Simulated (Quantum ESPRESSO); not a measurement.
**Collinear magnetic orders of FeSb with Quantum ESPRESSO**

A self-consistent run ends on one state, which hangs on the start. Several orders of FeSb are started in Quantum ESPRESSO and their energies compared.

Program: Quantum ESPRESSO 7.5. Level of theory: PBEsol; plane waves with GBRV 1.5 PBEsol potentials, no spin-orbit coupling. Results are calculated unless marked as measured.

The database entry behind the starting cell differs from later determinations by our own check (0.1 to 0.3 % short, probably kX units), so it need not match the best structure at ambient conditions.

## Step 1: The structure

Symmetry: P6_3/mmc, No. 194, hexagonal system. The conventional cell has a = 4.060 Å, b = 4.060 Å, c = 5.130 Å, α = 90.00°, β = 90.00°, γ = 120.00°. Fe has 2 Fe at 2.56 Å and 6 Sb at 2.67 Å nearest. Nearest to Sb lie 6 Fe at 2.67 Å. Farther neighbours are not listed.

The cell comes from the Crystallography Open Database.

## Step 2: Start 1: ferro ++

The signs are those of the starting moments on the seeded atoms, the atoms that are given a moment.

Contents of pw.in:

```
&CONTROL
  calculation = 'scf'
  prefix = 'pwscf'
  outdir = './tmp'
  pseudo_dir = './pseudo'
  disk_io = 'nowf'
/
&SYSTEM
  ibrav = 0
  celldm(1) = 8
  nat = 4
  ntyp = 2
  ecutwfc = 40
  ecutrho = 280
  nbnd = 43
  occupations = 'smearing'
  smearing = 'fd'
  degauss = 0.00734986
  nspin = 2
  starting_magnetization(1) = 0.175
  starting_magnetization(2) = 0
/
&ELECTRONS
  conv_thr = 8d-09
  electron_maxstep = 150
  mixing_beta = 0.3
/
ATOMIC_SPECIES
Fe     55.8450 fe_pbesol_v1.5.uspp.F.UPF
Sb    121.7600 sb_pbesol_v1.4.uspp.F.UPF
CELL_PARAMETERS alat
   0.9590360082476    0.0000000000000    0.0000000000000
  -0.4795180041238    0.8305495462947    0.0000000000000
   0.0000000000000    0.0000000000000    1.2117868774163
ATOMIC_POSITIONS crystal
Fe      0.0000000000    0.0000000000    0.0000000000
Fe      0.0000000000    0.0000000000    0.5000000000
Sb      0.3333333333    0.6666666667    0.2500000000
Sb      0.6666666667    0.3333333333    0.7500000000
K_POINTS automatic
8 8 8 0 0 0
```

The run is started by

```sh
> OMP_NUM_THREADS=1 mpirun -n 4 pw.x -nk 4 -in pw.in > pw.out
```

The log of the run:

```text
Program PWSCF v.7.5 starts

     Message from routine setup:
     using ibrav=0 with symmetry is DISCOURAGED, use correct ibrav instead

     K-points division:     npool     =       4
     Subspace diagonalization in iterative solution of the eigenvalue problem:

     G-vector sticks info
     --------------------
     sticks:   dense  smooth     PW     G-vecs:    dense   smooth      PW
     Sum        1147     649    199                39093    16887    2763

     Using Slab Decomposition

     bravais-lattice index     =            0
     lattice parameter (alat)  =       8.0000  a.u.
     unit-cell volume          =     494.1931 (a.u.)^3
     number of atoms/cell      =            4
     number of atomic types    =            2
     number of electrons       =        62.00
     number of Kohn-Sham states=           43
     kinetic-energy cutoff     =      40.0000  Ry
     charge density cutoff     =     280.0000  Ry
     scf convergence threshold =      8.0E-09
     mixing beta               =       0.3000
     number of iterations used =            8  plain     mixing
     Exchange-correlation= SLA  PW   PSX  PSC
                           (   1   4  10   8   0   0   0)

     celldm(1)=   8.000000  celldm(2)=   0.000000  celldm(3)=   0.000000
     celldm(4)=   0.000000  celldm(5)=   0.000000  celldm(6)=   0.000000

     crystal axes: (cart. coord. in units of alat)
               a(1) = (   0.959036   0.000000   0.000000 )
               a(2) = (  -0.479518   0.830550   0.000000 )
               a(3) = (   0.000000   0.000000   1.211787 )

     reciprocal axes: (cart. coord. in units 2 pi/alat)
               b(1) = (  1.042714  0.602011 -0.000000 )
               b(2) = (  0.000000  1.204022  0.000000 )
               b(3) = (  0.000000 -0.000000  0.825228 )

     PseudoPot. # 1 for Fe read from file:
     fe_pbesol_v1.5.uspp.F.UPF
     Pseudo is Ultrasoft + core correction, Zval = 16.0
     Generated by new atomic code, or converted to UPF format
     Using radial grid of  861 points,  6 beta functions with:
                l(1) =   0
                l(2) =   0
                l(3) =   1
                l(4) =   1
                l(5) =   2
                l(6) =   2
     Q(r) pseudized with  8 coefficients,  rinner =    1.000   1.000   1.000
                                                       1.000   1.000

     PseudoPot. # 2 for Sb read from file:
     sb_pbesol_v1.4.uspp.F.UPF
     Pseudo is Ultrasoft + core correction, Zval = 15.0
     Generated by new atomic code, or converted to UPF format
     Using radial grid of  891 points,  6 beta functions with:
                l(1) =   0
                l(2) =   0
                l(3) =   1
                l(4) =   1
                l(5) =   2
                l(6) =   2
     Q(r) pseudized with  8 coefficients,  rinner =    1.350   1.350   1.350
                                                       1.350   1.350

     atomic species   valence    mass     pseudopotential
     Fe               16.00    55.84500     Fe( 1.00)
     Sb               15.00   121.76000     Sb( 1.00)

     Starting magnetic structure
     atomic species   magnetization
     Fe              0.175
     Sb              0.000

     24 Sym. Ops., with inversion, found (12 have fractional translation)

   Cartesian axes

     site n.     atom                  positions (alat units)
         1        Fe     tau(   1) = (   0.0000000   0.0000000   0.0000000  )
         2        Fe     tau(   2) = (   0.0000000   0.0000000   0.6058934  )
         3        Sb     tau(   3) = (  -0.0000000   0.5536997   0.3029467  )
         4        Sb     tau(   4) = (   0.4795180   0.2768498   0.9088402  )

     number of k points=    50  Fermi-Dirac smearing, width (Ry)=  0.0073
                       cart. coord. in units 2pi/alat
        k(    1) = (   0.0000000   0.0000000   0.0000000), wk =   0.0019531
        k(    2) = (   0.0000000   0.0000000   0.1031535), wk =   0.0039062
        k(    3) = (   0.0000000   0.0000000   0.2063069), wk =   0.0039062
        k(    4) = (   0.0000000   0.0000000   0.3094604), wk =   0.0039062
        k(    5) = (   0.0000000   0.0000000  -0.4126138), wk =   0.0019531
        [... 45 further k-points ...]

     Dense  grid:    39093 G-vectors     FFT dimensions: (  45,  45,  54)

     Smooth grid:    16887 G-vectors     FFT dimensions: (  32,  32,  40)

     Check: negative core charge=   -0.000026
     Generating pointlists ...
     new r_m :   0.2499 (alat units)  1.9994 (a.u.) for type    1
     new r_m :   0.2604 (alat units)  2.0828 (a.u.) for type    2

     Initial potential from superposition of free atoms

     starting charge      58.0000, renormalised to      62.0000
     Starting wfcs are   44 randomized atomic wfcs

     Self-consistent Calculation

     iteration #  1     ecut=    40.00 Ry     beta= 0.30
     Davidson diagonalization with overlap
     ethr =  1.00E-02,  avg # of iterations =  5.7

     total energy              =    -867.84320986 Ry
     estimated scf accuracy    <       8.43139151 Ry

     total magnetization       =     3.52 Bohr mag/cell
     absolute magnetization    =     4.08 Bohr mag/cell

     iteration #  2     ecut=    40.00 Ry     beta= 0.30
     Davidson diagonalization with overlap
     ethr =  1.00E-02,  avg # of iterations =  2.7

     total energy              =    -868.29326005 Ry
     estimated scf accuracy    <      11.05709783 Ry

     total magnetization       =     0.73 Bohr mag/cell
     absolute magnetization    =     1.38 Bohr mag/cell

     iteration #  3     ecut=    40.00 Ry     beta= 0.30
     Davidson diagonalization with overlap
     ethr =  1.00E-02,  avg # of iterations =  1.7

     total energy              =    -869.47572881 Ry
     estimated scf accuracy    <       0.71297589 Ry

     total magnetization       =     3.65 Bohr mag/cell
     absolute magnetization    =     4.24 Bohr mag/cell

     [... further iterations left out ...]

     iteration # 11     ecut=    40.00 Ry     beta= 0.30
     Davidson diagonalization with overlap
     ethr =  3.17E-08,  avg # of iterations =  2.0

     total energy              =    -869.59044336 Ry
     estimated scf accuracy    <       0.00000260 Ry

     total magnetization       =     3.30 Bohr mag/cell
     absolute magnetization    =     3.92 Bohr mag/cell

     iteration # 12     ecut=    40.00 Ry     beta= 0.30
     Davidson diagonalization with overlap
     ethr =  4.19E-09,  avg # of iterations =  2.0

     total energy              =    -869.59044376 Ry
     estimated scf accuracy    <       0.00000023 Ry

     total magnetization       =     3.30 Bohr mag/cell
     absolute magnetization    =     3.92 Bohr mag/cell

     iteration # 13     ecut=    40.00 Ry     beta= 0.30
     Davidson diagonalization with overlap
     ethr =  3.64E-10,  avg # of iterations =  2.6

     total energy              =    -869.59044411 Ry
     estimated scf accuracy    <       0.00000001 Ry

     total magnetization       =     3.29 Bohr mag/cell
     absolute magnetization    =     3.92 Bohr mag/cell

     iteration # 14     ecut=    40.00 Ry     beta= 0.30
     Davidson diagonalization with overlap
     ethr =  1.82E-11,  avg # of iterations =  2.5

     Magnetic moment per site  (integrated on atomic sphere of radius R)
     atom   1 (R=0.250)  charge= 14.6248  magn=  1.7629
     atom   2 (R=0.250)  charge= 14.6248  magn=  1.7629
     atom   3 (R=0.260)  charge= 12.1538  magn= -0.0688
     atom   4 (R=0.260)  charge= 12.1538  magn= -0.0688

     End of self-consistent calculation

     Number of k-points >= 100: set verbosity='high' to print the bands.

     the Fermi energy is    14.1838 ev

!    total energy              =    -869.59044414 Ry
     estimated scf accuracy    <          3.9E-09 Ry
     smearing contrib. (-TS)   =      -0.01131164 Ry
     internal energy E=F+TS    =    -869.57913250 Ry

     The total energy is F=E-TS. E is the sum of the following terms:
     one-electron contribution =    -440.18396696 Ry
     hartree contribution      =     255.89758450 Ry
     xc contribution           =    -145.15271457 Ry
     ewald contribution        =    -540.14003548 Ry

     total magnetization       =     3.29 Bohr mag/cell
     absolute magnetization    =     3.92 Bohr mag/cell

     convergence has been achieved in  14 iterations

=------------------------------------------------------------------------------=
   JOB DONE.
=------------------------------------------------------------------------------=
```

Wall time 31 s (4 MPI ranks of Intel Xeon Platinum 8559C (Emerald Rapids), shared host); peak memory 0.57 GiB.

Spin moment in the atom's sphere by atom:

```
atom  spin moment in the atom's sphere (μB)
 Fe1                                   1.76
 Fe2                                   1.76
 Sb3                                  -0.07
 Sb4                                  -0.07
```

This step gave:

* smearing term TS: 0.1539 eV
* magnetization: 3.292 μB
* absolute magnetization: 3.919 μB
* final state: ferromagnetic

## Step 3: Run 2 (antiferro q=(0,1/2,1/2) +−+−)

This order needs a doubled cell of 8 atoms. The wavevector q is in fractions of the reciprocal vectors of the crystal's primitive cell, as the cells of these inputs are built from it; moments change sign between cells as cos(2π q·R).

Contents of pw.in:

```
&CONTROL
  calculation = 'scf'
  prefix = 'pwscf'
  outdir = './tmp'
  pseudo_dir = './pseudo'
  disk_io = 'nowf'
/
&SYSTEM
  ibrav = 0
  celldm(1) = 8
  nat = 8
  ntyp = 3
  ecutwfc = 40
  ecutrho = 280
  nbnd = 77
  occupations = 'smearing'
  smearing = 'fd'
  degauss = 0.00734986
  nspin = 2
  starting_magnetization(1) = 0.175
  starting_magnetization(2) = -0.175
  starting_magnetization(3) = 0
/
&ELECTRONS
  conv_thr = 1.6d-08
  electron_maxstep = 150
  mixing_beta = 0.3
/
ATOMIC_SPECIES
Fe1    55.8450 fe_pbesol_v1.5.uspp.F.UPF
Fe2    55.8450 fe_pbesol_v1.5.uspp.F.UPF
Sb    121.7600 sb_pbesol_v1.4.uspp.F.UPF
CELL_PARAMETERS alat
   0.9590360082476    0.0000000000000    0.0000000000000
  -0.9590360082476    1.6610990925895    0.0000000000000
  -0.4795180041238    0.8305495462947    1.2117868774163
ATOMIC_POSITIONS crystal
Fe1     0.0000000000    0.0000000000    0.0000000000
Fe2     0.0000000000    0.5000000000    0.0000000000
Fe1     0.0000000000    0.7500000000    0.5000000000
Fe2     0.0000000000    0.2500000000    0.5000000000
Sb      0.3333333333    0.2083333333    0.2500000000
Sb      0.3333333333    0.7083333333    0.2500000000
Sb      0.6666666667    0.7916666666    0.7500000000
Sb      0.6666666667    0.2916666666    0.7500000000
K_POINTS automatic
8 4 8 0 0 0
```

The log of the run:

```text
[banner, memory and clock lines left out]
Program PWSCF v.7.5 starts

     Message from routine setup:
     using ibrav=0 with symmetry is DISCOURAGED, use correct ibrav instead

     bravais-lattice index     =            0
     lattice parameter (alat)  =       8.0000  a.u.
     unit-cell volume          =     988.3862 (a.u.)^3
     number of atoms/cell      =            8
     number of atomic types    =            3
     number of electrons       =       124.00
     number of Kohn-Sham states=           77
     kinetic-energy cutoff     =      40.0000  Ry
     charge density cutoff     =     280.0000  Ry
     scf convergence threshold =      1.6E-08
     mixing beta               =       0.3000
     number of iterations used =            8  plain     mixing
     Exchange-correlation= SLA  PW   PSX  PSC
                           (   1   4  10   8   0   0   0)

     celldm(1)=   8.000000  celldm(2)=   0.000000  celldm(3)=   0.000000
     celldm(4)=   0.000000  celldm(5)=   0.000000  celldm(6)=   0.000000

     crystal axes: (cart. coord. in units of alat)
               a(1) = (   0.959036   0.000000   0.000000 )
               a(2) = (  -0.959036   1.661099   0.000000 )
               a(3) = (  -0.479518   0.830550   1.211787 )

     reciprocal axes: (cart. coord. in units 2 pi/alat)
               b(1) = (  1.042714  0.602011  0.000000 )
               b(2) = (  0.000000  0.602011 -0.412614 )
               b(3) = (  0.000000 -0.000000  0.825228 )

     PseudoPot. # 1 for Fe read from file:
     fe_pbesol_v1.5.uspp.F.UPF
     Pseudo is Ultrasoft + core correction, Zval = 16.0

     PseudoPot. # 2 for Fe read from file:
     fe_pbesol_v1.5.uspp.F.UPF
     Pseudo is Ultrasoft + core correction, Zval = 16.0

     PseudoPot. # 3 for Sb read from file:
     sb_pbesol_v1.4.uspp.F.UPF
     Pseudo is Ultrasoft + core correction, Zval = 15.0

     atomic species   valence    mass     pseudopotential
     Fe1              16.00    55.84500     Fe( 1.00)
     Fe2              16.00    55.84500     Fe( 1.00)
     Sb               15.00   121.76000     Sb( 1.00)

     Starting magnetic structure
     atomic species   magnetization
     Fe1             0.175
     Fe2            -0.175
     Sb              0.000

      4 Sym. Ops. (no inversion) found ( 2 have fractional translation)

   Cartesian axes

     site n.     atom                  positions (alat units)
         1        Fe1    tau(   1) = (   0.0000000   0.0000000   0.0000000  )
         2        Fe2    tau(   2) = (  -0.4795180   0.8305495   0.0000000  )
         3        Fe1    tau(   3) = (  -0.9590360   1.6610991   0.6058934  )
         4        Fe2    tau(   4) = (  -0.4795180   0.8305495   0.6058934  )
         5        Sb     tau(   5) = (  -0.0000000   0.5536997   0.3029467  )
         6        Sb     tau(   6) = (  -0.4795180   1.3842492   0.3029467  )
         7        Sb     tau(   7) = (  -0.4795180   1.9379489   0.9088402  )
         8        Sb     tau(   8) = (   0.0000000   1.1073994   0.9088402  )

     number of k points=    55  Fermi-Dirac smearing, width (Ry)=  0.0073
                       cart. coord. in units 2pi/alat
        k(    1) = (   0.0000000   0.0000000   0.0000000), wk =   0.0039062
        k(    2) = (   0.0000000   0.0000000   0.1031535), wk =   0.0078125
        k(    3) = (   0.0000000   0.0000000   0.2063069), wk =   0.0078125
        k(    4) = (   0.0000000   0.0000000   0.3094604), wk =   0.0078125
        k(    5) = (   0.0000000   0.0000000  -0.4126138), wk =   0.0039062
        [... 50 further k-points ...]

     Dense  grid:    78109 G-vectors     FFT dimensions: (  45,  96,  72)

     Smooth grid:    33747 G-vectors     FFT dimensions: (  32,  64,  50)

     Check: negative core charge=   -0.000026
     Generating pointlists ...
     new r_m :   0.2499 (alat units)  1.9994 (a.u.) for type    1
     new r_m :   0.2499 (alat units)  1.9994 (a.u.) for type    2
     new r_m :   0.2604 (alat units)  2.0828 (a.u.) for type    3

     Initial potential from superposition of free atoms

     starting charge     115.9999, renormalised to     124.0000
     Starting wfcs are   88 randomized atomic wfcs

     Self-consistent Calculation

     iteration #  1     ecut=    40.00 Ry     beta= 0.30
     Davidson diagonalization with overlap
     ethr =  1.00E-02,  avg # of iterations =  3.4

     total energy              =   -1735.80154363 Ry
     estimated scf accuracy    <      16.58864202 Ry

     total magnetization       =     0.00 Bohr mag/cell
     absolute magnetization    =     8.05 Bohr mag/cell

     iteration #  2     ecut=    40.00 Ry     beta= 0.30
     Davidson diagonalization with overlap
     ethr =  1.00E-02,  avg # of iterations =  3.0

     total energy              =   -1736.68241065 Ry
     estimated scf accuracy    <      21.16222914 Ry

     total magnetization       =    -0.00 Bohr mag/cell
     absolute magnetization    =     2.67 Bohr mag/cell

     [... further iterations left out ...]

     iteration # 15     ecut=    40.00 Ry     beta= 0.30
     Davidson diagonalization with overlap
     ethr =  1.09E-10,  avg # of iterations =  3.1

     total energy              =   -1739.17310130 Ry
     estimated scf accuracy    <       0.00000002 Ry

     total magnetization       =     0.00 Bohr mag/cell
     absolute magnetization    =     8.13 Bohr mag/cell

     iteration # 16     ecut=    40.00 Ry     beta= 0.30
     Davidson diagonalization with overlap
     ethr =  1.76E-11,  avg # of iterations =  2.8

     Magnetic moment per site  (integrated on atomic sphere of radius R)
     atom   1 (R=0.250)  charge= 14.6212  magn=  1.8526
     atom   2 (R=0.250)  charge= 14.6213  magn= -1.8526
     atom   3 (R=0.250)  charge= 14.6212  magn=  1.8526
     atom   4 (R=0.250)  charge= 14.6212  magn= -1.8526
     atom   5 (R=0.260)  charge= 12.1511  magn=  0.0132
     atom   6 (R=0.260)  charge= 12.1511  magn= -0.0132
     atom   7 (R=0.260)  charge= 12.1618  magn=  0.0000
     atom   8 (R=0.260)  charge= 12.1618  magn= -0.0000

     End of self-consistent calculation

     Number of k-points >= 100: set verbosity='high' to print the bands.

     the Fermi energy is    14.2004 ev

!    total energy              =   -1739.17310132 Ry
     estimated scf accuracy    <          8.3E-09 Ry
     smearing contrib. (-TS)   =      -0.02038619 Ry
     internal energy E=F+TS    =   -1739.15271514 Ry

     The total energy is F=E-TS. E is the sum of the following terms:
     one-electron contribution =    -880.28118930 Ry
     hartree contribution      =     511.73883655 Ry
     xc contribution           =    -290.33029143 Ry
     ewald contribution        =   -1080.28007095 Ry

     total magnetization       =     0.00 Bohr mag/cell
     absolute magnetization    =     8.13 Bohr mag/cell

     convergence has been achieved in  16 iterations
```

Run time: 3.3 min. Hardware: 4 MPI ranks; peak memory 1.3 GiB; 13 min of CPU time.

Spin moment in the atom's sphere by atom:

```
atom  spin moment in the atom's sphere (μB)
 Fe1                                   1.85
 Fe2                                  -1.85
 Fe3                                   1.85
 Fe4                                  -1.85
 Sb5                                   0.01
 Sb6                                  -0.01
 Sb7                                   0.00
 Sb8                                   0.00
```

Numbers from this step:

* smearing term TS: 0.2774 eV
* magnetization: 0 μB
* absolute magnetization: 8.128 μB
* final state: antiferromagnetic

(Continued in part 2 of 2.)

[Logs and program files are shortened in this print: banners, set-up blocks, solver, clock and traceback lines can be left out without a mark of their own.]

[Logs are printed without paths, hosts, clocks, repeated set-up lines and the standing remarks that a program may print on its own settings, such as how far it seeks lower states.]

[Hosts, paths, dates, database ids (printed as entryN), source tags and the programs' standing remarks are cut or masked in the printed files.]

[Where a cell is said to come from a database of computed structures, the database is the Materials Project.]
